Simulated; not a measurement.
Consider Pd(100).

The cell holds 13 atoms: 13 Pd. Cell: a = 2.751 Å, b = 2.751 Å, c = 41.340 Å, α = 90.0°, β = 90.0°, γ = 90.0°. Vacuum lies along c.

```xyz
13
Lattice="2.7506 0.0000 0.0000 0.0000 2.7506 0.0000 0.0000 0.0000 41.3400" Properties=species:S:1:pos:R:3
Pd    0.0000    0.0000    9.2333
Pd    1.3753    1.3753   11.0810
Pd    0.0000    0.0000   12.9578
Pd    1.3753    1.3753   14.8350
Pd    0.0000    0.0000   16.7800
Pd    1.3753    1.3753   18.7250
Pd    0.0000    0.0000   20.6700
Pd    1.3753    1.3753   22.6150
Pd    0.0000    0.0000   24.5600
Pd    1.3753    1.3753   26.5050
Pd    0.0000    0.0000   28.3822
Pd    1.3753    1.3753   30.2590
Pd    0.0000    0.0000   32.1067
```

Method: plane-wave DFT, LDA, built-in PAW. Settings: cutoff 420 eV, 14×14×1 k-mesh, Fermi-Dirac occupations, smearing width 0.05 eV, surface Pd(100), 13 layers, PAW set soft 2. The slab has an inversion centre, so with spin-orbit coupling every level stays doubly degenerate, and a Rashba splitting of one face can't be read off as a split pair. The in-plane lattice is held at a typed value, so part of the relaxation answers the strain against the functional's own lattice constant. Image-potential states are missing at this level, since the potential falls off too fast in the vacuum.

Shares of the projected weight; 13 atomic layers.

Question: Give the electronic bands at this level of theory.

An even count of 234 valence electrons could fill 117 bands, but bands overlap in energy here, so the system is a metal. Of the bands kept, 21 cross the Fermi level on this path.

The electronic bands at the labelled points (eV, zero at the Fermi level):

```csv
point,band 114,band 115,band 116,band 117,band 118,band 119,band 120,band 121
Γ,-0.38,-0.38,-0.33,-0.20,-0.09,-0.07,-0.07,-0.02
halfway,-0.64,-0.62,-0.43,-0.24,-0.10,-0.06,0.00,0.01
X,-0.10,-0.02,-0.02,0.02,1.04,1.16,1.39,1.57
halfway,0.03,0.04,0.06,0.10,2.81,2.83,2.99,3.04
M,0.30,0.30,0.56,0.56,3.40,3.40,3.92,3.92
halfway,-0.64,-0.51,-0.41,-0.18,-0.09,0.15,0.27,0.31
Γ,-0.38,-0.38,-0.33,-0.20,-0.09,-0.07,-0.07,-0.02
```

Of the projections kept (top two layers, bottom two layers, interior), the largest for each band there; the rest of the weight can lie on other orbitals:

```
point       band 114       band 115                band 116             band 117             band 118             band 119       band 120             band 121
    Γ  interior 0.58  interior 0.58           interior 0.82        interior 0.78        interior 0.74        interior 0.52  interior 0.52  top two layers 0.36
    X  interior 0.60  interior 0.82           interior 0.44        interior 0.64  top two layers 0.38        interior 0.54  interior 0.90        interior 0.64
    M  interior 1.00  interior 1.00  bottom two layers 0.55  top two layers 0.55  top two layers 0.37  top two layers 0.37  interior 0.70        interior 0.70
    Γ  interior 0.58  interior 0.58           interior 0.82        interior 0.78        interior 0.74        interior 0.52  interior 0.52  top two layers 0.36
```

Wall times in the study that this comes from, which may hold more runs than are used here (Pd, 13 atoms, k-mesh 14×14×1, cutoff 420 eV), all on 4 threads of Arm Neoverse V1, shared host:

| run | level | runs | wall time |
| --- | --- | --- | --- |
| relaxation of atoms | LDA | 1 | 3.2 min |
| SCF, bands and DOS | LDA | 1 | 4.3 min |
| SCF and bands | PBE, spin-orbit | 2 | 26 to 30 min each |

[Logs are printed without paths, hosts, clocks, repeated set-up lines and the standing remarks that a program may print on its own settings, such as how far it seeks lower states.]

[Hosts, paths, dates, database ids (printed as entryN), source tags and the programs' standing remarks are cut or masked in the printed files.]

[Maps of the electrostatic potential energy from the program leave out the sawtooth potential of an applied field or a dipole correction, so their vacuum need not be flat; planar profiles and work functions include it.]
